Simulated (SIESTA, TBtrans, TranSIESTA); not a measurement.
# 11 atomic layers of GaAs(001), As-terminated, between Pt(100) leads (relaxed at zero bias, lead layers held): electron transport, part 4 of 4

Which level of theory is enough for the transmission of 11 atomic layers of GaAs(001), As-terminated, between Pt(100) leads (relaxed at zero bias, lead layers held)? The current runs along the third cell vector; the first and last atoms are layers of the leads.

SIESTA 5.4.2, TranSIESTA 5.4.2 and TBtrans 5.4.2; PBE, numerical atomic orbitals (DZP), PseudoDojo norm-conserving files converted to PSML; other levels are named step by step (the session's first sound run).

So far, conductance (G₀): step 5 (transmission at zero bias) 0.0633; step 7 (case periodic cell) 0.0619; step 9 (case basis SZP, periodic cell) 0.0598; step 11 (LDA PseudoDojo norm-conserving, case functional LDA, periodic …) 0.0788.

## 13. T(E) at 0 V

This step: PBE, numerical atomic orbitals (DZP), PseudoDojo norm-conserving files converted to PSML; Hamiltonian of the periodic cell between leads' self-energies (TBtrans 5.4.2).

Contents of TBT.fdf:

```
TS.Voltage 0 eV
TBT.HS DEV.TSHS
%block TBT.k
  28 0 0 0.0
  0 28 0 0.0
  0 0 1 0.0
%endblock TBT.k
%block TBT.Contour.line
  from -0.62 eV to 0.62 eV
  delta 0.04 eV
  method mid-rule
%endblock TBT.Contour.line
TBT.T.Bulk true
TBT.DOS.Gf true
TBT.T.Eig 0
TBT.Elecs.Eta 0.0001 eV
%include DEV.fdf
```

The run is started by

```sh
OMP_NUM_THREADS=1 mpirun -n 4 tbtrans TBT.fdf > dense.tbt0.out
```

Output:

```text
[set-up: chosen lines alone; mixer, timer, moment and ruler lines and repeats of a warning are left out throughout]
                           *  WELCOME TO TBtrans  *
reinit: Reading from file TBT.fdf
reinit: System Label: DEV
tbt: Number of transport k-points = 394
tbt: Electronic temperature (reference)             =  300.0000 K
tbt: No applied bias
tbt:           >> Electrodes <<
tbt: >> Left
tbt:   Chemical shift                               =    0.000000 eV
tbt:   Electronic temperature                       =  300.000000 K
[...]
tbt:   Electronic temperature                       =  300.000000 K
tbt:   Electrode self-energy imaginary Eta          =  0.1000E-03 eV
ts:              >> TBtrans contour <<
 Left principal cell is perfect!
 Right principal cell is perfect!
Region (21): [A]-device
  [ 9 -- 29 ]
  [ 1 -- 8 ]
  [ 9 -- 14 ]
  [ 30 -- 37 ]
  [ 23 -- 29 ]
Region (4): [TRI] device region
tbt: [memory] sum of electrode and sparse: 15.511 MB
tbt: Estimated file size of DEV.TBT.nc: 32.401 MB
[...]
Currents (ensure entire Fermi function window):
Left -> Right, V [V] / I [A]:  0.00000     V /  0.00000     A
Left -> Right, V [V] / P [W]:  0.00000     V /  0.00000     W
```

Wall time 20 min (4 MPI ranks of Arm Neoverse V1, shared host); peak memory 0.25 GiB.

One spin. Transmission against energy, zero at the Fermi level:

energy (eV), transmission and a bar from the least value:
```
   -0.600     0.0367 
   -0.560     0.0372 
   -0.520     0.0368 
   -0.480     0.0381 #
   -0.440     0.0419 ###
   -0.400     0.0424 ####
   -0.360     0.0453 #####
   -0.320     0.0548 ###########
   -0.280     0.0539 ###########
   -0.240     0.0644 #################
   -0.200     0.0546 ###########
   -0.160     0.0623 ################
   -0.120     0.0563 ############
   -0.080     0.0568 #############
   -0.040     0.0626 ################
    0.000     0.0638 #################
    0.040     0.0640 #################
    0.080     0.0777 ##########################
    0.120     0.0757 #########################
    0.160     0.0737 #######################
    0.200     0.0702 #####################
    0.240     0.0727 #######################
    0.280     0.0843 ##############################
    0.320     0.0825 #############################
    0.360     0.0781 ##########################
    0.400     0.0812 ############################
    0.440     0.0531 ##########
    0.480     0.0602 ###############
    0.520     0.0659 ##################
    0.560     0.0734 #######################
    0.600     0.0831 #############################
```

The conductance is 0.0642 G0, 1.3 % over that of the case PBE, DZP. Per area that is a resistance of 0.0317 Ω µm².

## 14. Levels compared

This step: transmission of one junction over levels of basis, functional and code, with cost (SIESTA post-processed).

The levels are set side by side. They share one geometry, unless a row names other leads, so they differ by the settings that each row names.

Times from shared hosts. Ladder, by row:

```tsv
level	program	T at E_F, sum over listed spins	conductance (G0)	r.m.s. of T(E) from the first row	core-minutes, all zero-bias steps
PBE, DZP	TBtrans	0.07363	0.06334	0	243.5
periodic cell	TBtrans	0.07173	0.06192	0.002064	93.75
basis SZP, periodic cell	TBtrans	0.07167	0.05981	0.007315	36.32
functional LDA, periodic cell	TBtrans	0.08975	0.07882	0.01591	94.72
periodic cell, transverse k mesh 28×28	TBtrans	0.0638	0.06416	0.009575	160.4
```

1e-10 stands for smaller values and for energies where a level's lead has no channel. The transmission by energy, zero at the Fermi level:

```tsv
energy (eV)	PBE, DZP	periodic cell	basis SZP, periodic cell	functional LDA, periodic cell	periodic cell, transverse k mesh …
-0.600	0.0362	0.0363	0.0355	0.0440	0.0367
-0.520	0.0354	0.0354	0.0366	0.0451	0.0368
-0.480	0.0374	0.0372	0.0363	0.0447	0.0381
-0.440	0.0447	0.0440	0.0429	0.0528	0.0419
-0.360	0.0440	0.0439	0.0426	0.0542	0.0453
-0.280	0.0674	0.0638	0.0633	0.0760	0.0539
-0.240	0.0743	0.0757	0.0730	0.0930	0.0644
-0.200	0.0538	0.0533	0.0523	0.0671	0.0546
-0.120	0.0567	0.0551	0.0535	0.0675	0.0563
-0.040	0.0535	0.0521	0.0507	0.0682	0.0626
0.000	0.0736	0.0717	0.0717	0.0898	0.0638
0.040	0.0598	0.0585	0.0540	0.0746	0.0640
0.120	0.0732	0.0722	0.0685	0.0932	0.0757
0.160	0.0899	0.0888	0.0843	0.106	0.0737
0.200	0.0733	0.0732	0.0649	0.0919	0.0702
0.240	0.0683	0.0680	0.0614	0.0847	0.0727
0.280	0.0726	0.0723	0.0636	0.0916	0.0843
0.320	0.0847	0.0928	0.0836	0.119	0.0825
0.360	0.0557	0.0550	0.0567	0.0676	0.0781
0.440	0.0621	0.0602	0.0511	0.0794	0.0531
0.480	0.0681	0.0658	0.0553	0.0868	0.0602
0.520	0.0744	0.0718	0.0617	0.0939	0.0659
0.600	0.0935	0.0904	0.0725	0.115	0.0831
```

## 15. Outcome

| Item | Value |
| --- | --- |
| conductance, PBE, DZP | 0.0633 G₀ |
| conductance, periodic cell | 0.0619 G₀ |
| conductance, basis SZP, periodic cell | 0.0598 G₀ |
| conductance, functional LDA, periodic cell | 0.0788 G₀ |
| conductance, periodic cell, transverse k mesh 28×28 | 0.0642 G₀ |
| largest force component left on a free atom in the relaxation shown, at its settings | 0.0712 eV/Å |

The conductance is 0.0633 G0 by PBE, DZP and spans 0.0598 (basis SZP, periodic cell) to 0.0788 G0 (functional LDA, periodic cell) over the 5 levels of the ladder counted here; side tests aren't counted. So the choice matters moderately. In the case PBE, DZP the junction passes 1.5 % of what the lead's channels allow. Among rungs that give a conductance the cost spans 36 to 244 core-minutes on shared hosts, where costs within about 30 % count as alike and the number of cycles enters too; among the ladder's rungs the cheapest within 10 % of the conductance by PBE, DZP is basis SZP, periodic cell, a match at the Fermi level that need not hold over the whole curve. In the case basis SZP, periodic cell T(E) doesn't run one way near the Fermi level; it lies from 0.051 to 0.072 within 0.08 eV. T(E) is not on one transverse mesh throughout (14×14 and 28×28), so differences between cases hold the meshes' errors too. TranSIESTA warns that the electrodes have fewer than the 20 k-points along the current that it recommends. The first level has open boundaries; rungs on a periodic cell are best compared with each other, since against an open run the change of boundary enters too. The barrier is strained to the lead's lattice, with one termination and registry; semilocal functionals give it too small a gap. Spin-orbit coupling is left out. Of the session's 17 records, 4 are not shown: repeated electrode runs and relaxations, cycles of the same form as earlier ones, some side tests of settings, or summaries that rest on unsound runs.

[Logs are printed without paths, hosts, clocks, repeated set-up lines and the standing remarks that a program may print on its own settings, such as how far it seeks lower states.]

[Hosts, paths, dates, database ids (printed as entryN), source tags and the programs' standing remarks are cut or masked in the printed files.]

[The hand estimate by Mott's formula is printed only where it lies within 25 % of the full integral.]
